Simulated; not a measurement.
## The 1T-NiTe2 monolayer between two gates

Wanted: Fermi level and gate voltage of the 1T-NiTe2 monolayer as it is charged.

Main program and level: unnamed code; plane-wave DFT, PBE-D3(BJ), built-in PAW.

**1. The structure**

The cell holds 3 atoms: 2 Te and 1 Ni. Its edges and angles: a = 3.780 Å, b = 3.780 Å, c = 36.004 Å, α = 90.0°, β = 90.0°, γ = 120.0°. Vacuum lies along c.

Structure file:

```cif
data_structure
_symmetry_space_group_name_H-M 'P 1'
_symmetry_Int_Tables_number 1
_cell_length_a 3.7800
_cell_length_b 3.7800
_cell_length_c 36.0040
_cell_angle_alpha 90.000
_cell_angle_beta 90.000
_cell_angle_gamma 120.000
_cell_volume 445.52
loop_
_atom_site_label
_atom_site_type_symbol
_atom_site_fract_x
_atom_site_fract_y
_atom_site_fract_z
_atom_site_occupancy
Te1 Te 0.66667 0.33333 0.46523 1
Ni2 Ni 0.00000 0.00000 0.50000 1
Te3 Te 0.33333 0.66667 0.53477 1
```

**2. Relaxation**

The starting cell is a guess, so the in-plane lattice and the atoms are relaxed first, with the slab cut off from its images along the normal.

File input.yaml:

```yaml
crystal:
  lattice:
    - [3.78, 0.0, 0.0]
    - [-1.89, 3.2735760263, 0.0]
    - [0.0, 0.0, 36.0039616611]
  atoms:
    - { symbol: Te, position: [0.6666666667, 0.3333333333, 0.4652265814] }
    - { symbol: Ni, position: [0.0, 0.0, 0.5] }
    - { symbol: Te, position: [0.3333333333, 0.6666666667, 0.5347734186] }
  periodic: [true, true, false]
kpoints:
  mp_grid: { grid: [12, 12, 1] }
hamiltonian:
  xc: pbe
  dispersion: d3bj
scf:
  occupations: { method: fermi_dirac, width: 0.05 }
  convergence: { dr2_threshold: 1.0e-09 }
relax:
  f_tol: 0.004
  max_steps: 90
  cell: {}
output:
  write_potential: true
  write_density: true
  volumetric_format: npy
```

Run with:

```console
> dft run input.yaml --threads 4 --pin off --max-ram 16384MiB --backend cpu --events-out ev --progress --plain --runs-dir out
```

Numbers of over 12 decimals in the logs are rounded to 6 here.

What it wrote:

```text
Warning: relax.cell: scf.convergence.dr2_threshold = 1e-9 eV is looser than the 1.91878355631e-10 eV advised for a relaxation that steers and ends on the stress (1e-10 eV for each atom of the cell: 3, times the square of relax.cell.stress_2d_tol = 0.05 N/m over 12.5 Å (the atoms' height at the walk's start and 5 Å past either face), 3.999e-2 GPa, over a crystal's default 0.05). What an SCF threshold leaves in a stress goes as its square root, and in the free energy as the threshold itself, and one threshold admits the most on a small cell: [figures from the program's tests cut] Set scf.convergence.dr2_threshold to 1.91878355631e-10 eV or tighter. [rest of the remark cut]
Engine: dft, aarch64-unknown-linux-gnu
Pseudopotentials: kind: paw
Pseudopotential: Te, paw, valence charge 16, recommended cutoff 420 eV (normal), Te.paw
Pseudopotential: Ni, paw, valence charge 18, recommended cutoff 420 eV (normal), Ni.paw
Functional definition: PBE
  parameter kappa = 0.804
  parameter beta = 0.066725
  exchange = pbe_x(kappa = kappa, mu = beta*pi^2/3)
  correlation = pbe_c(beta = beta)
Crystal: 3 atoms, lattice volume = 445.517 Å³
Basis set: ecut = 420 eV, 8749 PW (Γ), exchange–correlation on 54×54×486 points (8 copies of the dense FFT grid, shifted against one another)
Bands: 30, of which v1, the nominal top of the filled ones, is band 25 counted from 1 (24 counted from 0)
Symmetry: 12 space group operations
Space group: P-3m1 (ITA 164), of the structure as read, at distance tolerance 7.6e-5 Å
k-points: 19 of 144
Non-local potential: Te, projectors of the file, l = 0: 2, l = 1: 2, l = 2: 2, l = 3: 2
Non-local potential: Ni, projectors of the file, l = 0: 3, l = 1: 2, l = 2: 3, l = 3: 1
PAW form: soft (Blöchl's): semilocal exchange-correlation on the pseudo side does not see the compensation charge
PAW one-centre angular grid: Te, 590 points (default); XC on 64 Gauss nodes
PAW one-centre angular grid: Ni, 590 points (default); XC on 64 Gauss nodes
Initial density: superposition of atomic densities (neutral atoms: chi_scale 0, normalization atom), corrected by the library's trained network
Initial wavefunctions: pseudopotential atomic-orbital guess
Functional: x = pbe(κ = 0.804, μ = 0.219515), c = pbe(β = 0.066725)
SCF iter   1: F=—  HF=-19800.934823 eV  |F-HF|=—  |Δ(HF+E_count)|=         —  Δρ=3.25e-3  dr2=3.93e-2  ethr=1.77e-3  ⟨swp⟩=16.3  Hψ=4077  notcnv=0
preconditioner: auto → LDOS  [insulator: Δε(μ)=0.165 eV  Ē_g=7.903 eV  σ=0.050 eV  W_gap=0.60  n_scr=20 (ndim 8)  ℏωp=8.3 eV  f_vac=0.813  D(μ)=0.77/eV (n_scr^D=6)  ε∞_Penn≈2.1  β→1.0]
SCF iter   2: F=—  HF=-19800.938466 eV  |F-HF|=—  |Δ(HF+E_count)|=   3.64e-3  Δρ=6.46e-3  dr2=1.46e-1  ethr=7.87e-5  ⟨swp⟩=4.2  Hψ=1625  notcnv=0  defer=1
SCF iter   3: F=—  HF=-19800.928702 eV  |F-HF|=—  |Δ(HF+E_count)|=   9.76e-3  Δρ=1.65e-3  dr2=8.15e-3  ethr=7.87e-5  ⟨swp⟩=3.2  Hψ=977  notcnv=0  defer=1
SCF iter   4: F=—  HF=-19800.928005 eV  |F-HF|=—  |Δ(HF+E_count)|=   6.98e-4  Δρ=2.12e-4  dr2=2.75e-4  ethr=1.63e-5  ⟨swp⟩=3.1  Hψ=945  notcnv=0  defer=1
SCF iter   5: F=—  HF=-19800.927961 eV  |F-HF|=—  |Δ(HF+E_count)|=   4.37e-5  Δρ=1.05e-4  dr2=3.04e-5  ethr=5.50e-7  ⟨swp⟩=2.9  Hψ=908  notcnv=0  defer=1
SCF iter   6: F=—  HF=-19800.927942 eV  |F-HF|=—  |Δ(HF+E_count)|=   1.87e-5  Δρ=4.68e-5  dr2=7.22e-6  ethr=6.08e-8  ⟨swp⟩=3.7  Hψ=1206  notcnv=0  defer=1
SCF iter   7: F=—  HF=-19800.927944 eV  |F-HF|=—  |Δ(HF+E_count)|=   1.76e-6  Δρ=1.59e-5  dr2=8.53e-7  ethr=1.44e-8  ⟨swp⟩=2.0  Hψ=669  notcnv=0  defer=1
SCF iter   8: F=—  HF=-19800.928025 eV  |F-HF|=—  |Δ(HF+E_count)|=   8.12e-5  Δρ=3.20e-6  dr2=3.24e-8  ethr=1.71e-9  ⟨swp⟩=2.1  Hψ=823  notcnv=0  defer=1
SCF iter   9: F=-19800.928025 eV  HF=-19800.928025 eV  |F-HF|=2.92e-9  |Δ(HF+E_count)|=  4.29e-10  Δρ=1.55e-7  dr2=7.29e-11  ethr=2.00e-12  ⟨swp⟩=11.3  Hψ=4945  notcnv=0
SCF 1 converged in 9 iterations: F = -19800.928025 eV  dr2 = 7.29e-11
  greatest PAW one-centre occupation: 1.000 electrons in one spin orbital (limit 2), on the Ni atom at site 1 (counted from 0), in its partial waves of l = 1
relax step   1: F+E_penalty+E_count = -19800.92802531 eV  Δ(F+E_penalty+E_count) = +0.000e0 eV  max|allowed force component| = 9.849e-1 eV/Å  Δτ_max = 0.0000 Å  P = +2.027 N/m  Ω = 445.517 Å³  fix = [c, alpha, beta]  reactions: c +0.000 N/m  (9 SCF iters, accepted)
Crystal: 3 atoms, lattice volume = 437.729 Å³
Basis set: ecut = 420 eV, 8617 PW (Γ), exchange–correlation on 54×54×486 points (8 copies of the dense FFT grid, shifted against one another)
Initial density: handed on by an earlier stage of this run
Initial wavefunctions: those handed on with the density
iter 1 solved again at ethr=8.64e-5 eV; its pass at ethr=3.10e-3 eV (dr2=4.32e-2 eV) is discarded
SCF iter   1: F=—  HF=-19801.003222 eV  |F-HF|=—  |Δ(HF+E_count)|=         —  Δρ=4.68e-3  dr2=4.39e-2  ethr=8.64e-5  ⟨swp⟩=2.9  Hψ=4384  notcnv=0
preconditioner: auto → LDOS  [metal: Δε(μ)=0.054 eV  Ē_g=7.521 eV  σ=0.050 eV  W_gap=0.25  n_scr=20 (ndim 8)  ℏωp=8.3 eV  f_vac=0.800  D(μ)=2.57/eV (n_scr^D=10)  β→1.0]
SCF iter   2: F=—  HF=-19800.999546 eV  |F-HF|=—  |Δ(HF+E_count)|=   3.68e-3  Δρ=1.84e-3  dr2=8.28e-3  ethr=8.64e-5  ⟨swp⟩=3.6  Hψ=1278  notcnv=0
SCF iter   3: F=—  HF=-19800.998923 eV  |F-HF|=—  |Δ(HF+E_count)|=   6.23e-4  Δρ=1.58e-3  dr2=7.77e-3  ethr=1.66e-5  ⟨swp⟩=3.0  Hψ=1306  notcnv=0
SCF iter   4: F=—  HF=-19800.998908 eV  |F-HF|=—  |Δ(HF+E_count)|=   1.47e-5  Δρ=4.13e-4  dr2=6.52e-4  ethr=1.55e-5  ⟨swp⟩=2.8  Hψ=836  notcnv=0
SCF iter   5: F=—  HF=-19800.998826 eV  |F-HF|=—  |Δ(HF+E_count)|=   8.26e-5  Δρ=3.25e-4  dr2=2.90e-4  ethr=1.30e-6  ⟨swp⟩=3.6  Hψ=1264  notcnv=0
SCF iter   6: F=—  HF=-19800.998785 eV  |F-HF|=—  |Δ(HF+E_count)|=   4.09e-5  Δρ=3.82e-5  dr2=6.21e-6  ethr=5.81e-7  ⟨swp⟩=2.3  Hψ=804  notcnv=0
SCF iter   7: F=—  HF=-19800.998805 eV  |F-HF|=—  |Δ(HF+E_count)|=   2.03e-5  Δρ=2.15e-5  dr2=1.73e-6  ethr=1.24e-8  ⟨swp⟩=3.4  Hψ=1308  notcnv=0
SCF iter   8: F=—  HF=-19800.998893 eV  |F-HF|=—  |Δ(HF+E_count)|=   8.82e-5  Δρ=2.47e-5  dr2=1.92e-6  ethr=3.45e-9  ⟨swp⟩=2.5  Hψ=819  notcnv=0
SCF iter   9: F=—  HF=-19800.998893 eV  |F-HF|=—  |Δ(HF+E_count)|=   6.26e-8  Δρ=6.81e-6  dr2=1.38e-7  ethr=3.45e-9  ⟨swp⟩=1.7  Hψ=684  notcnv=0  defer=1
SCF iter  10: F=—  HF=-19800.998894 eV  |F-HF|=—  |Δ(HF+E_count)|=   4.03e-7  Δρ=7.04e-7  dr2=1.00e-9  ethr=2.75e-10  ⟨swp⟩=2.8  Hψ=849  notcnv=0  defer=1
SCF iter  11: F=-19800.998894 eV  HF=-19800.998894 eV  |F-HF|=1.43e-9  |Δ(HF+E_count)|=   1.66e-7  Δρ=4.30e-7  dr2=6.03e-10  ethr=2.00e-12  ⟨swp⟩=12.1  Hψ=4311  notcnv=0
[...]
relax step   5: F+E_penalty+E_count = -19801.03930497 eV  Δ(F+E_penalty+E_count) = -2.819e-4 eV  max|allowed force component| = 1.074e-2 eV/Å  Δτ_max = 0.0049 Å  P = -0.065 N/m  Ω = 430.295 Å³  energy of the carried Pulay correction = +5.383e-4 eV  fix = [c, alpha, beta]  reactions: c -0.000 N/m  (9 SCF iters, accepted)
[...]
relax step   6: F+E_penalty+E_count = -19801.04010618 eV  Δ(F+E_penalty+E_count) = -8.012e-4 eV  max|allowed force component| = 2.534e-3 eV/Å  Δτ_max = 0.0171 Å  P = -0.059 N/m  Ω = 425.920 Å³  energy of the carried Pulay correction = +6.964e-4 eV  fix = [c, alpha, beta]  reactions: c -0.000 N/m  (8 SCF iters, accepted)
[...]
relax step   7: F+E_penalty+E_count = -19801.04087888 eV  Δ(F+E_penalty+E_count) = -7.727e-4 eV  max|allowed force component| = 5.716e-3 eV/Å  Δτ_max = 0.0284 Å  P = +0.016 N/m  Ω = 418.359 Å³  energy of the carried Pulay correction = +9.736e-4 eV  fix = [c, alpha, beta]  reactions: c +0.000 N/m  (9 SCF iters, accepted)
[...]
relax step   8: F+E_penalty+E_count = -19801.04077820 eV  Δ(F+E_penalty+E_count) = +1.007e-4 eV  max|allowed force component| = 3.808e-3 eV/Å  Δτ_max = 0.0106 Å  P = -0.018 N/m  Ω = 421.100 Å³  energy of the carried Pulay correction = +8.726e-4 eV  fix = [c, alpha, beta]  reactions: c -0.000 N/m  (8 SCF iters, accepted)
[...]
relax step   9: F+E_penalty+E_count = -19801.04086908 eV  Δ(F+E_penalty+E_count) = -9.088e-5 eV  max|allowed force component| = 5.437e-4 eV/Å  Δτ_max = 0.0048 Å  P = -0.003 N/m  Ω = 419.847 Å³  energy of the carried Pulay correction = +9.186e-4 eV  fix = [c, alpha, beta]  reactions: c -0.000 N/m  (7 SCF iters, accepted)
Basis set: ecut = 420 eV, 8209 PW (Γ), exchange–correlation on 50×50×486 points (8 copies of the dense FFT grid, shifted against one another)
Initial wavefunctions: pseudopotential atomic-orbital guess (no wavefunctions were taken with the density)
iter 1 solved again at ethr=2.43e-6 eV; its pass at ethr=3.10e-3 eV (dr2=1.22e-3 eV) is discarded
SCF iter   1: F=—  HF=-19801.039880 eV  |F-HF|=—  |Δ(HF+E_count)|=         —  Δρ=2.65e-5  dr2=5.02e-7  ethr=2.43e-6  ⟨swp⟩=5.1  Hψ=5928  notcnv=0
eigensolver tolerance schedule: the retry pair's looser diagonalisation over-reported the residual by 2418.69 of it (diagonalisation noise at an unbounded share of the residual, at the tolerance the schedule requests for it); recorded, not acted on — ethr = c·dr2/N_el stays at c = 1.0e-1
preconditioner: auto → LDOS  [metal: Δε(μ)=0.065 eV  Ē_g=7.740 eV  σ=0.050 eV  W_gap=0.31  n_scr=20 (ndim 8)  ℏωp=8.5 eV  f_vac=0.801  D(μ)=2.39/eV (n_scr^D=10)  β→1.0]
SCF iter   2: F=—  HF=-19801.039961 eV  |F-HF|=—  |Δ(HF+E_count)|=   8.09e-5  Δρ=1.55e-4  dr2=7.38e-5  ethr=1.00e-9  ⟨swp⟩=5.5  Hψ=2025  notcnv=0
SCF iter   3: F=—  HF=-19801.039947 eV  |F-HF|=—  |Δ(HF+E_count)|=   1.35e-5  Δρ=5.05e-5  dr2=1.15e-5  ethr=1.00e-9  ⟨swp⟩=3.5  Hψ=1229  notcnv=0
SCF iter   4: F=—  HF=-19801.039953 eV  |F-HF|=—  |Δ(HF+E_count)|=   5.91e-6  Δρ=4.94e-5  dr2=6.34e-6  ethr=1.00e-9  ⟨swp⟩=3.3  Hψ=1279  notcnv=0
SCF iter   5: F=—  HF=-19801.039953 eV  |F-HF|=—  |Δ(HF+E_count)|=   5.09e-7  Δρ=4.13e-6  dr2=9.17e-8  ethr=1.00e-9  ⟨swp⟩=3.1  Hψ=1271  notcnv=0
SCF iter   6: F=—  HF=-19801.039954 eV  |F-HF|=—  |Δ(HF+E_count)|=   1.01e-6  Δρ=7.72e-7  dr2=1.48e-9  ethr=1.83e-10  ⟨swp⟩=3.6  Hψ=1198  notcnv=0
SCF iter   7: F=-19801.039954 eV  HF=-19801.039954 eV  |F-HF|=1.32e-8  |Δ(HF+E_count)|=   3.10e-7  Δρ=2.16e-7  dr2=2.39e-10  ethr=2.00e-12  ⟨swp⟩=18.5  Hψ=4778  notcnv=0
SCF 10 converged in 7 iterations: F = -19801.039954 eV  dr2 = 2.39e-10
relax step  10: F+E_penalty+E_count = -19801.03995398 eV  Δ(F+E_penalty+E_count) = +9.151e-4 eV  max|allowed force component| = 5.886e-4 eV/Å  Δτ_max = 0.0000 Å  P = -0.002 N/m  Ω = 419.847 Å³  fix = [c, alpha, beta]  reactions: c -0.000 N/m  stress off target by 2.15e-3 N/m on what of the cell is left free  SCF on the basis re-selected at this cell (its energy is not comparable with the rows above)  (7 SCF iters)
basis re-selected at this cell: Δ(F+E_penalty+E_count) = +9.151e-4 eV, ΔP = +0.001 N/m vs the last step (what re-selecting the basis moved, of the pressure what is left beyond the Pulay correction that the steps carried, after the strain that the cell walked since its last selection, with what the two solves' SCF thresholds leave and, on support functions, any second-order correction that the steps lacked; it is no measure of the basis error at this ecutwfc). The dense FFT grid was sized anew with the basis: this SCF ran on 25×25×243 points, the steps before it on 27×27×243, so part of this shift can come from that change (see relax.cell in the input reference). [rest of the remark cut]
WARN: The input density's exchange-correlation potential varies sharply where the density is thin. Do not read a vacuum level from v_tot or v_xc, or from such a field of the output density. On a cell that repeats whose density bears no net charge and no dipole along the vacuum's axis use v_es (v_loc + v_h of the components); under efield.dipole_correction with no amplitude use v_es + v_field, which holds any external [...]
SCF converged after 7 iterations
Free energy (F): -19801.039954 eV
Harris-Foulkes:  -19801.039954 eV  (|F-HF|=1.32e-8)
Internal energy: -19801.021143 eV  (E = F + TS)
E sigma→0 (E₀):  -19801.030549 eV
Entropy (-TS):   -0.018811 eV (-6.270 meV/atom)
Fermi energy:    -4.476370 eV
--- Per-component energies (eV) ---
  E_band       = -1658.335843
  E_kinetic    = 645.376421
  E_local      = -153449.536973  (includes V_loc(G=0)·N_el)
  E_nonlocal   = 16.366442
  E_hartree    = 76367.925806
  E_xc         = -333.452726
  E_vxc        = -317.727017  (∫ρ·V_xc dr)
  E_paw        = -10956.368203  (= ΣΔE_a)
  E_vpaw       = -1288.668803  (= ΣTr[D̂ρ^β])
  E_aug_tail   = 0.000051  (compensation charges beyond the density's cutoff)
  E_ewald      = 67909.647658
  E_disp       = -0.979620  (pairwise vdW)
  E_smearing   = -0.018811  (= −TS)
  E_closure    = -0.000000  (closes the sum)
  Σ components = -19801.039954   (vs F -19801.039954, Δ=0.00e0)
--- Forces (eV/Å), atoms counted from 1 ---
  atom   1  Te     0.00000000     0.00000000    -0.00058864
  atom   2  Ni     0.00000000     0.00000000     0.00000000
  atom   3  Te    -0.00000000     0.00000000     0.00058864
  max |Σ_I F_I| component: 0.00e0 eV/Å
--- 2D stress c σ (N/m, compression-positive) ---
       -0.002153      -0.000000      -0.000000
       -0.000000      -0.002153       0.000000
       -0.000000       0.000000      -0.000000
  P = ½ c Tr σ = -0.0022 N/m
--- Band table (eV; the first three rows and the last of 19) ---
  k-point 0: bands = [... 21 lower, -6.3947, -5.6438, -3.6952, -3.6952, -2.5613, -2.5613, -0.7474, -0.3824, ... 1 higher]
  k-point 1: bands = [... 21 lower, -6.4331, -5.5153, -4.2772, -3.8974, -3.0838, -2.6124, -0.6213, -0.2901, ... 1 higher]
  k-point 2: bands = [... 21 lower, -6.5585, -5.3429, -5.1969, -4.3851, -4.0086, -2.7414, -0.3107, -0.0433, ... 1 higher]
  k-point 18: bands = [... 21 lower, -7.4323, -6.7133, -6.1514, -6.1514, -4.2790, -4.2790, -0.3037, 1.7354, ... 1 higher]
  the weakly bound empty levels are not read free of the cell's end (no_gap_told)
--- Relaxed structure (9 steps of the walk, 9 accepted, 1 SCFs on fresh bases) ---
  F+E_penalty+E_count = -19801.03995398 eV   max|allowed force component| = 5.886e-4 eV/Å   (the final SCF, on the basis selected at the relaxed cell)
  cell:  # Å, volume = 419.8471 Å³
    - [3.669485, 0.0, 0]
    - [-1.834742, 3.177867, 0]
    - [0, 0, 36.0039616611]
  atoms:
    - { symbol: Te, position: [0.666667, 0.333333, 0.460152] }
    - { symbol: Ni, position: [0, 0, 0.500000] }
    - { symbol: Te, position: [0.333333, 0.666667, 0.539848] }
```

Wall time 85 s (4 threads of Arm Neoverse N1, shared host); peak memory 0.87 GiB.

This run has no spin polarisation, although Ni can carry a moment.

Step by step:

```tsv
step	energy less that of the first step (eV)	largest force component (eV/Å)	volume (Å³)
1	0.0000	0.9849	445.52
2	-0.0709	0.4840	437.73
3	-0.1082	0.1229	433.68
4	-0.1110	0.0230	431.25
5	-0.1113	0.0107	430.29
6	-0.1121	0.0025	425.92
7	-0.1129	0.0057	418.36
8	-0.1128	0.0038	421.10
9	-0.1128	0.0005	419.85
10*	-0.1119	0.0006	419.85
```

Relaxation steps marked * repeat the geometry before them on a plane-wave basis chosen anew for their cell, so energy and pressure can jump there.

Forces are held to the 12 operations that the run works with; a distortion that breaks them can't arise in this run.

```tsv
cell as run	before	after	change
a (Å)	3.780	3.669	-2.9 %
b (Å)	3.780	3.669	-2.9 %
```

The atoms that moved most (Å, along periodic axes as changes of fractional coordinates times the final cell, across vacuum about the mean position):

```tsv
atom	dx	dy	dz	length
Te3	0.000	0.000	0.183	0.183
Te1	0.000	0.000	-0.183	0.183
```

Final coordinates:

```cif
data_structure
_symmetry_space_group_name_H-M 'P 1'
_symmetry_Int_Tables_number 1
_cell_length_a 3.6695
_cell_length_b 3.6695
_cell_length_c 36.0040
_cell_angle_alpha 90.000
_cell_angle_beta 90.000
_cell_angle_gamma 120.000
_cell_volume 419.85
loop_
_atom_site_label
_atom_site_type_symbol
_atom_site_fract_x
_atom_site_fract_y
_atom_site_fract_z
_atom_site_occupancy
Te1 Te 0.66667 0.33333 0.46015 1
Ni2 Ni 0.00000 0.00000 0.50000 1
Te3 Te 0.33333 0.66667 0.53985 1
```

This step gave:

```
energy at zero smearing : -19801.0305 eV
```

The lattice constant a goes from 3.780 to 3.669 Å.

(Continued in part 2 of 3.)

[Logs are printed without paths, hosts, clocks, repeated set-up lines and the standing remarks that a program may print on its own settings, such as how far it seeks lower states.]

[Hosts, paths, dates, database ids (printed as entryN), source tags and the programs' standing remarks are cut or masked in the printed files.]

[Maps of the electrostatic potential energy from the program leave out the sawtooth potential of an applied field or a dipole correction, so their vacuum need not be flat; planar profiles and work functions include it.]
